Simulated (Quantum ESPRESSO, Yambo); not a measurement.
# A GW chain in Yambo: BiSCl (2H monolayer (Janus)), part 3 of 3

How does a plane-wave GW calculation on BiSCl (2H monolayer (Janus)) run from the first input to the gap?

Quantum ESPRESSO 7.5 and Yambo 5.3.0; PBE and many-body steps on it, plane waves. Known limits of the many-body steps: not at the basis limit.

So far. Step 3 (Bands along the symmetry lines): The gap is 1.749 eV, −0.008 eV from the run before at this level. Step 4 (Empty states on the mesh, 9×9×1 mesh, 166 bands): On this mesh the gap is 1.757 eV.

## Step 6: Screening and self-energy, 9×9×1 mesh, 166 bands, screening to 74.8 eV

Now the one-shot GW correction: screening in the RPA, then the self-energy of the levels asked for.

This step: G0W0 on PBE with spin-orbit coupling, plane waves, norm-conserving pseudopotentials.

gw3.in reads:

```
HF_and_locXC
gw0
dyson
ppa
em1d
rim_cut
rim_w
RandQpts= 3000000
RandGvec= 100 RL
CUTGeo= "slab z"
RandGvecW= 9 RL
EXXRLvcs= 76 Ry
VXCRLvcs= 304 Ry
Chimod= "HARTREE"
% BndsRnXp
 1 | 166 |
%
NGsBlkXp= 5.5 Ry
% LongDrXp
 1 | 1 | 0 |
%
% GbndRnge
 1 | 166 |
%
DysSolver= "n"
ExtendOut
PPAPntXp= 27.21138 eV
% QPkrange
 6 | 6 | 33 | 40 |
 1 | 1 | 33 | 40 |
%
```

Started as:

```
$ OMP_NUM_THREADS=1 mpirun -n 4 yambo -F gw3.in -J gw3 -C gw3 > gw3.log
```

What it wrote:

```text
 Yambo, version 5.3.0

 [02] CORE Variables Setup
 =========================

  [... cell, symmetries and grids as in the set-up ...]

  [02.05] Energies & Occupations
  ==============================

  [X] === General ===
  [X] Electronic Temperature                        :  0.000000  0.000000 [eV K]
  [X] Bosonic    Temperature                        :  0.000000  0.000000 [eV K]
  [X] Finite Temperature mode                       : no
  [X] El. density                                   :  0.17974E+24 [cm-3]
  [X] Fermi Level                                   : -1.765335 [eV]

  [X] === Gaps and Widths ===
  [X] Conduction Band Min                           :  1.757064 [eV]
  [X] Valence Band Max                              :  0.000000 [eV]
  [X] Filled Bands                                  :   36
  [X] Empty Bands                                   :   37  166
  [X] Direct Gap                                    :  2.032193 [eV]
  [X] Direct Gap localized at k                     :   6
  [X] Indirect Gap                                  :  1.757064 [eV]
  [X] Indirect Gap between kpts                     :   6   1
  [X] Last valence band width                       :  0.528333 [eV]
  [X] 1st conduction band width                     :  0.511525 [eV]

 [03] Transferred momenta grid and indexing
 ==========================================

 IBZ Q-points                                      :  12
 BZ  Q-points                                      :   81

 K/Q-points units:
 rlu = crystal or reduced units; cc = cartesian coordinates; iku = interal k-units

 Q [ 1]         [rlu]:  0.000000  0.000000  0.000000
 Q [ 2]         [rlu]:  0.22543E-17  0.11111       0.0000
 Q [ 3]         [rlu]:  0.45087E-17  0.22222       0.0000
 Q [ 4]         [rlu]:  0.67630E-17  0.33333       0.0000
 Q [ 5]         [rlu]:  0.90174E-17  0.44444       0.0000
 Q [ 6]         [rlu]:  0.111111  0.111111  0.000000
 Q [ 7]         [rlu]:  0.111111  0.222222  0.000000
 Q [ 8]         [rlu]:  0.111111  0.333333  0.000000
 Q [ 9]         [rlu]:  0.111111  0.444444  0.000000
 Q [10]         [rlu]:  0.222222  0.222222  0.000000
 Q [11]         [rlu]:  0.222222  0.333333  0.000000
 Q [12]         [rlu]:  0.333333  0.333333  0.000000

 [04] Coloumb potential Random Integration (RIM)
 ===============================================

 Performing RIM of v_slab

  [04.01] RIM initialization
  ==========================

  * Diagonal components only detected *

  8 x (sBL volume)        :  0.018126 [a.u.]
  sBZ random points       :  3000000
  Points outside the sBZ  :  24001124
  RL volume               :  0.183526 [a.u.]
  Integrated volume       :  0.183517 [a.u.]

  [04.02] RIM integrals
  =====================

  Gamma point sphere radius             :  0.025509 [a.u.]
  Points outside the sphere             :  2398760
  [Int_sBZ(q=0) 1/q^2]*(Vol_sBZ)^(-1/3) =:  7.100075
                                 should be <:  7.795600

  Summary of Coulomb integrals for non-metallic bands |Q|[au] RIM/Bare

  Q [1] 0.100000E-4 0.910780 * Q [2] 0.108642 0.848024
  Q [6] 0.188173 0.962431 * Q [3] 0.217283 0.980131
  Q [7] 0.287438 1.000141 * Q [4] 0.325925 1.004063
  Q [10] 0.376345 1.006018 * Q [8] 0.391713 1.006183
  Q [5] 0.434566 1.006178 * Q [11] 0.473557 1.005830
  Q [9] 0.497858 1.005521 * Q [12] 0.564518 1.004657
  Non-periodic chartesian directions : none
  Optical renormalization            :  28.34589 [au]
  Polarizability dimension           : length

 [05] Coloumb potential CutOffslab
 =================================

 Cut directionsZ
 Slab Cutoff:Z
 Symmetry test passed : yes

 [06] Dipoles
 ============

  [06.01] Setup: observables and procedures
  =========================================

  [WARNING] [x,Vnl] slows the Dipoles computation. To neglect it rename the ns.kb_pp file

 [07] Dynamic Dielectric Matrix (PPA)
 ====================================

 [WR./gw3//ndb.pp]---------------------------------------------------------------
  Brillouin Zone Q/K grids (IBZ/BZ)                :   12   81   12   81
  RL vectors                                       :  17855 [WF]
  Coulomb cutoff potential                         : slab z
  Electronic Temperature                           :  0.000000 [K]
  Bosonic    Temperature                           :  0.000000 [K]
  PPA    diel. fun.  energies                      : Perdew, Burke & Ernzerhof(X)+Perdew, Burke & Ernzerhof(C)
  wavefunctions                                    : Perdew, Burke & Ernzerhof(X)+Perdew, Burke & Ernzerhof(C)
  Global Gauge                                     : length
  X matrix size                                    :   329
  X band range                                     :    1  166
  X e/h energy range                               : -1.000000 -1.000000 [eV]
  X Time ordering                                  : R
  X Hxc Kernel                                     : HARTREE
  X Drude frequency                                :  0.000000  0.000000
  X poles                                          :  100.0000 [o/o]
  RL vectors in the sum                            :  17855
  [r,Vnl] included                                 : yes
  Field direction                                  :  0.707107E-5  0.707107E-5   0.00000
  BZ energy Double Grid                            : no
  BZ energy DbGd points                            : 0
  BZ Q point size factor                           : -1.000000
  X Optical Averaged directions                    : none

 [08] Local Exchange-Correlation + Non-Local Fock
 ================================================

 [VXC] Plane waves :  121123
 [EXS] Plane waves :  15169

 QP @ state[ 1 ] K range:  1  1
 QP @ state[ 1 ] b range:   33   40
 QP @ state[ 2 ] K range:   6   6
 QP @ state[ 2 ] b range:   33   40

 [xc] Functional : Perdew, Burke & Ernzerhof(X)+Perdew, Burke & Ernzerhof(C)
 [xc] LIBXC used to calculate xc functional
  PP Number of Atomic Species                      :  3
  NLCC RL compoments                               :  121123
  PP Number of Atomic Species                      :  3
  NLCC RL compoments                               :  121123

 [xc] E_xc :  -22.11367 [Ha]
      E_xc :  -44.22734 [Ry]

  Local XC kind (lXC) : Perdew, Burke & Ernzerhof(X)+Perdew, Burke & Ernzerhof(C)
  Non-Local XC kind (nlXC) : Hartree-Fock

  Corrections @ K [1] :  [eV]
 <33|nlXC|33> = -16.17203 -0.46622E-17 <33|lXC|33> = -13.45456  0.76983E-17
 <34|nlXC|34> = -16.17203 -0.69962E-17 <34|lXC|34> = -13.45456  0.81132E-17
 <35|nlXC|35> = -14.98014 -0.12062E-17 <35|lXC|35> = -12.58206 -0.18882E-15
 <36|nlXC|36> = -14.98014  0.41955E-17 <36|lXC|36> = -12.58206  0.000000
 <37|nlXC|37> = -9.750187  0.64336E-18 <37|lXC|37> = -12.67578 -0.18882E-15
 <38|nlXC|38> = -9.750187  0.69868E-18 <38|lXC|38> = -12.67578 -0.14161E-15
 <39|nlXC|39> = -7.526651 -0.77242E-18 <39|lXC|39> = -11.44375  0.47204E-16
 <40|nlXC|40> = -7.526651 -0.45755E-18 <40|lXC|40> = -11.44374 -0.94408E-16

  Corrections @ K [6] :  [eV]
 <33|nlXC|33> = -17.34996  0.93184E-17 <33|lXC|33> = -13.83902  0.000000
 <34|nlXC|34> = -16.92127 -0.85231E-17 <34|lXC|34> = -13.60360  0.37763E-15
 <35|nlXC|35> = -16.11104 -0.81040E-17 <35|lXC|35> = -13.67451 -0.94408E-16
 <36|nlXC|36> = -15.97476 -0.98824E-18 <36|lXC|36> = -13.65398  0.47204E-16
 <37|nlXC|37> = -9.419383  0.15655E-17 <37|lXC|37> = -12.55825 -0.70806E-16
 <38|nlXC|38> = -9.729114 -0.67074E-18 <38|lXC|38> = -12.94671 -0.94408E-16
 <39|nlXC|39> = -7.810912 -0.52869E-18 <39|lXC|39> = -11.67226  0.000000
 <40|nlXC|40> = -7.383172 -0.12828E-17 <40|lXC|40> = -11.40069 -0.47204E-16

 [09] Dyson equation: Newton solver
 ==================================

  [09.01] RIM-W interpolation
  ===========================

  [WARNING] RIM-W works only for 2D semiconductors with slab cutoff
  Found compatible q grid: 2D
  q_min[ 1 ]:  0.11111      0.22022E-11   0.0000     [rlu]
   0.111111  0.055556  0.000000 [iku]
  q_min[ 2 ]:  0.22543E-17  0.11111       0.0000     [rlu]
   0.22543E-17  0.11111       0.0000     [iku]
  G-vectors :   9
  G-vectors loaded:   59
  Number of interpolated frequencies:  2

  Evaluating coefficients q = 0
  Evaluating coefficients q = 0

  [09.02] RIM-W integrals
  =======================

  8 x (sBL volume)        :  0.018126 [a.u.]
  sBZ random points       :  3000000
  Points outside the sBZ  :  24001124
  RL volume               :  0.183526 [a.u.]
  Integrated volume       :  0.183517 [a.u.]

  [09.03] RIM integrals
  =====================

  Comparison between head Wc = W - v averages: < Wc > [au] RIM-W/RIM

   < -Wc [Q = 1] > 0.180622E-1 0.191094E-4 * < -Wc [Q = 2] > 0.004735 0.004656
   < -Wc [Q = 3] > 0.001158 0.001147 * < -Wc [Q = 4] > 0.442743E-3 0.439558E-3
   < -Wc [Q = 5] > 0.211508E-3 0.210453E-3 * < -Wc [Q = 6] > 0.001593 0.001577
   < -Wc [Q = 7] > 0.603604E-3 0.599096E-3 * < -Wc [Q = 8] > 0.278531E-3 0.277127E-3
   < -Wc [Q = 9] > 0.147022E-3 0.146481E-3 * < -Wc [Q = 10] > 0.309756E-3 0.308248E-3
   < -Wc [Q = 11] > 0.169695E-3 0.169140E-3 * < -Wc [Q = 12] > 0.104666E-3 0.104413E-3

  Comparison between head Wc = W - v averages: < Wc > [au] RIM-W/RIM

   < -Wc [G = 1,G`=0] > 0.180622E-1 0.191094E-4 * < -Wc [G = 2,G`=0] >-0.751356E-3  0.00000
   < -Wc [G = 3,G`=0] >-0.751345E-3  0.00000 * < -Wc [G = 4,G`=0] >-0.123004E-4  0.00000
   < -Wc [G = 5,G`=0] >-0.123016E-4  0.00000 * < -Wc [G = 6,G`=0] > 0.687930E-4  0.00000
   < -Wc [G = 7,G`=0] > 0.687961E-4  0.00000 * < -Wc [G = 8,G`=0] >-0.579690E-5  0.00000
   < -Wc [G = 9,G`=0] >-0.579715E-5  0.00000

 [10] G0W0 (W PPA)
 =================

 [  GW  ] Bands range     :    1  166
 [GW/PPA] G damping       :  0.100000 [eV]

 QP @ state[ 1 ] K range:  1  1
 QP @ state[ 1 ] b range:   33   40
 QP @ state[ 2 ] K range:   6   6
 QP @ state[ 2 ] b range:   33   40

  Sc/G bands                                       :    1  166
  Sc/G damping                                     :  0.100000 ev
  Sc bands terminator                              : no
  Sx RL components                                 :  15169

  QP @ state[ 1 ] K range                          :  1  1
  QP @ state[ 1 ] b range                          :   33   40
  QP @ state[ 2 ] K range                          :   6   6
  QP @ state[ 2 ] b range                          :   33   40
  GF energies kind                                 : Perdew, Burke & Ernzerhof(X)+Perdew, Burke & Ernzerhof(C)
  GF WF`s kind                                     : Perdew, Burke & Ernzerhof(X)+Perdew, Burke & Ernzerhof(C)
  Xs energies kind                                 : Perdew, Burke & Ernzerhof(X)+Perdew, Burke & Ernzerhof(C)
  Xs WF`s kind                                     : Perdew, Burke & Ernzerhof(X)+Perdew, Burke & Ernzerhof(C)

 [14] Game Over & Game summary
```

Numbers from this step:

* G0W0 gap on the points computed: 3.092 eV
* starting gap on the mesh: 1.757 eV
* k of the valence top: 0.1111, 0.1111, 0
* k of the conduction bottom: 0, 0, 0
* least direct G0W0 gap on the computed points: 3.383 eV
* Z at the valence top: 0.7593
* Z at the conduction bottom: 0.7890

The gap on the mesh goes from 1.76 eV to 3.09 eV, a correction of +1.33 eV.

Limits: finite bands, cutoff and mesh. v1 is the top filled band, c1 the lowest empty one. Levels before and after the correction, in eV, zero at the valence-band top of each column:

```csv
,conduction bottom,valence top
Kohn-Sham,1.76,0.00
G0W0,3.09,0.00
```

```csv
,level,energy (eV)
Kohn-Sham,Γ v3,-0.504
Kohn-Sham,Γ v2-v1,-0.434
Kohn-Sham,Γ c1-c2,1.757
Kohn-Sham,Γ c3,3.559
Kohn-Sham,(0.111 0.111 0) v3,-0.766
Kohn-Sham,(0.111 0.111 0) v2,-0.034
Kohn-Sham,(0.111 0.111 0) v1,0.000
Kohn-Sham,(0.111 0.111 0) c1,2.032
Kohn-Sham,(0.111 0.111 0) c2,2.262
Kohn-Sham,(0.111 0.111 0) c3,3.568
G0W0,Γ v3,-0.554
G0W0,Γ v2-v1,-0.504
G0W0,Γ c1-c2,3.092
G0W0,Γ c3,4.891
G0W0,(0.111 0.111 0) v3,-0.925
G0W0,(0.111 0.111 0) v2,-0.047
G0W0,(0.111 0.111 0) v1,0.000
G0W0,(0.111 0.111 0) c1,3.383
G0W0,(0.111 0.111 0) c2,3.647
G0W0,(0.111 0.111 0) c3,4.888
```

## Step 7: Where the time went

Times are wall times on the hardware named with each run, good to a factor of about two.

```csv
step,time,memory (GiB)
ground state,89 s,1.5
bands along the symmetry lines,66 s,1
empty states on the mesh,3.7 min,2.1
```

## Step 8: What came out

- PBE gap: 1.75 eV, indirect
- G0W0 gap on the mesh: 3.09 eV
- GW settings: 9×9×1 mesh, 166 bands, screening to 74.8 eV, Godby-Needs plasmon pole
- known limits: not at the basis limit

**Reading.** G0W0 moves the gap on the mesh from 1.76 eV to 3.09 eV (+1.33 eV), with Z of 0.76 and 0.79 at the edges. Only 2 of the mesh's irreducible points were corrected, so a valley elsewhere could overtake. The dearest step here is «screening and self-energy». Bands and cutoff are finite, so the gap is not at the basis limit. The miss can reach some tenths of an eV and take either sign; the mesh is an error of its own. In the G0W0 run levels were corrected at 2 k points alone, so a gap called «on the mesh» is the least over those, and an edge elsewhere would be missed.

[Paths, hosts, dates, memory and timing lines, banners, echoed tables and standing remarks are left out of the program output.]

[Logs are printed without paths, hosts, clocks, repeated set-up lines and the standing remarks that a program may print on its own settings, such as how far it seeks lower states.]

[Runs of the session that timed out or met a known fault of the program may be left out.]

[Hosts, paths, dates, database ids (printed as entryN), source tags and the programs' standing remarks are cut or masked in the printed files.]
